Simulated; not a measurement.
# How the conductance of NbN/AlN/NbN changes with thickness

Aim: the conductance of NbN/AlN/NbN junctions as the barrier thickens. Both electrodes are NbN rock salt(111); the barrier is AlN wurtzite(0001) (whole bilayers). In the first transport cell, after relaxation, the nearest pair of electrode and barrier is Nb–N at 2.12 Å, along the normal, at the lower face and Nb–N at 2.92 Å, along the normal, at the upper one. All share a net of side 3.125 Å, which strains the lower electrode by +0.0 % and the barrier by -0.2 %, against typed lattice constants near PBE's. The first steps treat the bulk electrodes alone.

Program: an electronic-structure code. Level of theory: PBE DFT, plane waves, PAW files, in the first sound run; inputs show where later runs differ. Results are calculated unless marked as measured.

**1. Starting point**

The structure is cubic, space group Fm-3m (No. 225). The conventional cell has a = 4.420 Å, b = 4.420 Å, c = 4.420 Å, α = 90.00°, β = 90.00°, γ = 90.00°. Nearest to Nb lie 6 N at 2.21 Å. Nearest to N lie 6 Nb at 2.21 Å. Farther neighbours and most contacts between anions are not listed.

**2. The strained electrode**

The electrode is held to the junction's net and relaxed along the normal; its spacing is used for the ideal lead layers.

File input.yaml:

```yaml
crystal:
  lattice:
    - [3.125, 0.0, 0.0]
    - [-1.5625, 2.7063293868, 0.0]
    - [0.0, 0.0, 7.6563709557]
  atoms:
    - { symbol: Nb, position: [0.0, 0.0, 0.0] }
    - { symbol: "N", position: [0.3333333333, 0.6666666667, 0.1666666667] }
    - { symbol: Nb, position: [0.6666666667, 0.3333333333, 0.3333333333] }
    - { symbol: "N", position: [0.0, 0.0, 0.5] }
    - { symbol: Nb, position: [0.3333333333, 0.6666666667, 0.6666666667] }
    - { symbol: "N", position: [0.6666666667, 0.3333333333, 0.8333333333] }
kpoints:
  mp_grid: { grid: [12, 12, 4] }
scf:
  occupations: { method: fermi_dirac, width: 0.1 }
  max_iter: 150
hamiltonian:
  xc: pbe
relax:
  f_tol: 0.01
  max_steps: 40
  cell: { fix: [a, b, angles] }
```

On the command line:

```console
dft run input.yaml --threads 4 --pin off --max-ram 12288MiB --backend cpu --events-out ev --progress --plain --runs-dir out
```

Planned after this: relaxing the interfaces; transmission over a wide range of energy; conductance on a fine mesh, atomic planes in the barrier 4, gap between the electrodes 7.52 Å; conductance on a fine mesh, 38 atoms; conductance, atomic planes in the barrier 12, gap between the electrodes 17.53 Å; conductance, atomic planes in the barrier 16, gap between the electrodes 22.53 Å; the series together; decay with thickness; the same cell, other settings, 38 atoms: output.transmission.temperature = 77.0; the same cell, other settings, 34 atoms. Settings of the main run: atomic planes in the barrier 8, cutoff 420 eV, 12×12×1 k-mesh, Fermi-Dirac occupations, smearing width 0.1 eV, left electrode NbN rock salt(111), right electrode NbN rock salt(111), barrier AlN wurtzite(0001), barrier faces whole bilayers, net side 3.125 Å, left strain -0.0001, right strain -0.0001, barrier strain -0.0016, gap between the electrodes 12.52 Å, lead length (17.88, 17.85) Å, alignment non-magnetic, PAW set soft 2.

**Question.** What will these runs give for the decay constant β?

A fit of ln G against d gives β = 0.77 Å⁻¹, and step by step the slopes are 0.87, 0.66 and 0.83 Å⁻¹. They differ by more than a fifth, so the fit is an average; how much of this is a real bend and how much error of the runs wasn't traced. At the Fermi level the layers of the barrier in the wide-window run (8 planes) hold from 0.0054 to 0.10 states an eV and atom. For band edges and narrow resonances between the energies solved the program's estimate reaches 1923 %, so such features can't be ruled out. The program's largest other error estimate on these conductances is 3066 %, from the leads' potential steps, in the run that gave 8.2e11 S/m², so that value may be off by a large factor, and what is derived from it shares the doubt.

- 1/G at 7.52 Å gap: 0.0156 Ω um²
- 1/G at 22.5 Å gap: 2134 Ω um²
- decay constant β: 0.77 Å⁻¹

No spin-orbit coupling, phonons, disorder or image charges enter; the interfaces are ordered, one cell wide and lattice-matched by strain. Semilocal gaps are too small, which can bring a band edge of the barrier nearer to the Fermi level than it is.

Wall times in the study that this comes from, which may hold more runs than are used here (PBE, cutoff 420 eV), all on 4 threads of Arm Neoverse V1, shared host:

| run | formula | atoms | k-mesh | wall time |
| --- | --- | --- | --- | --- |
| cell relaxation | NbN | 6 | 12×12×4 | 6.2 s |
| relaxation of atoms | NbAlN2 | 16 | 8×8×1 | 25 s |
| SCF, transmission and DOS | Nb8Al2N9 | 38 | 12×12×1 | 3 min |
| SCF and transmission | Nb8AlN8 | 34 | 12×12×1 | 3.3 min |
| SCF and transmission | Nb8Al2N9 | 38 | 12×12×1 | 3.9 min |
| SCF and transmission | Nb8Al3N10 | 42 | 12×12×1 | 4.7 min |
| SCF and transmission | Nb8Al4N11 | 46 | 12×12×1 | 5.8 min |
| SCF, transmission and DOS (altered settings) | Nb8Al2N9 | 38 | 12×12×1 | 2.9 min |
| SCF and transmission (altered settings) | Nb8AlN8 | 34 | 12×12×1 | 4.2 min |

[Logs are printed without paths, hosts, clocks, repeated set-up lines and the standing remarks that a program may print on its own settings, such as how far it seeks lower states.]

[Hosts, paths, dates, database ids (printed as entryN), source tags and the programs' standing remarks are cut or masked in the printed files.]
